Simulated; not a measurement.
# Does disorder add resistance in series? Au(111) layers with 25 % Ta

Two lengths of the disordered region are known. What area resistance does the third give?

Set-up. Plane waves with PAW datasets at their recommended cutoffs (420 eV for most), Fermi-Dirac smearing; ballistic transmission by layer matching. The area resistance is RA = A (h/2e²)(1/T − 1/N), with T the zone-mean transmission per spin and N the lead's channels, both averaged over a few energies near the Fermi level; for magnets each spin is taken apart, with h/e², and the two conduct in parallel. Lateral cell 2x2, PBE, a fresh random draw for each length.

The runs, with one result withheld:

| length (Å) | channels N | RA (fΩ m²) |
| --- | --- | --- |
| 9.42 | 3.197 | 3.28 |
| 18.8 | 3.210 | 4.03 |
| 28.3 | 3.197 | ? |

**Fit on the rows shown.**

Ohm's law makes RA linear in the length: the slope is (4.03 − 3.28)/(18.8 − 9.42) = 0.0801 fΩ m² per Å, or 80 µΩ cm. Then 4.03 + 0.0801 × 9.42. Predicted: 4.79 fΩ m².

**The withheld run.**

5.04 fΩ m², so the prediction is 5.0 % too low. The three lengths together give 93 µΩ cm. The two increments are 0.75 and 1.0 fΩ m²; with one draw for each length, their difference can't be told from scatter.

Caveats: The scatterers repeat sideways with the small cell. The slope is a raw one; a model of isotropic scattering puts it 1.01 times the bulk value over these lengths. Atoms sit unrelaxed on the host's lattice, and the pair may not mix at random in practice. Spin-orbit coupling is left out, which matters for Au and Ta.

Measured cost of this study's runs, whether or not they are used above (SCF and transmission, PBE, k-mesh 5×5×1, cutoff 420 eV), all on 4 threads of Arm Neoverse V1, shared host:

| formula | atoms | wall time |
| --- | --- | --- |
| TaAu9 | 40 | 7.7 min |
| TaAu6 | 56 | 23 min |
| TaAu5 | 72 | 44 min |
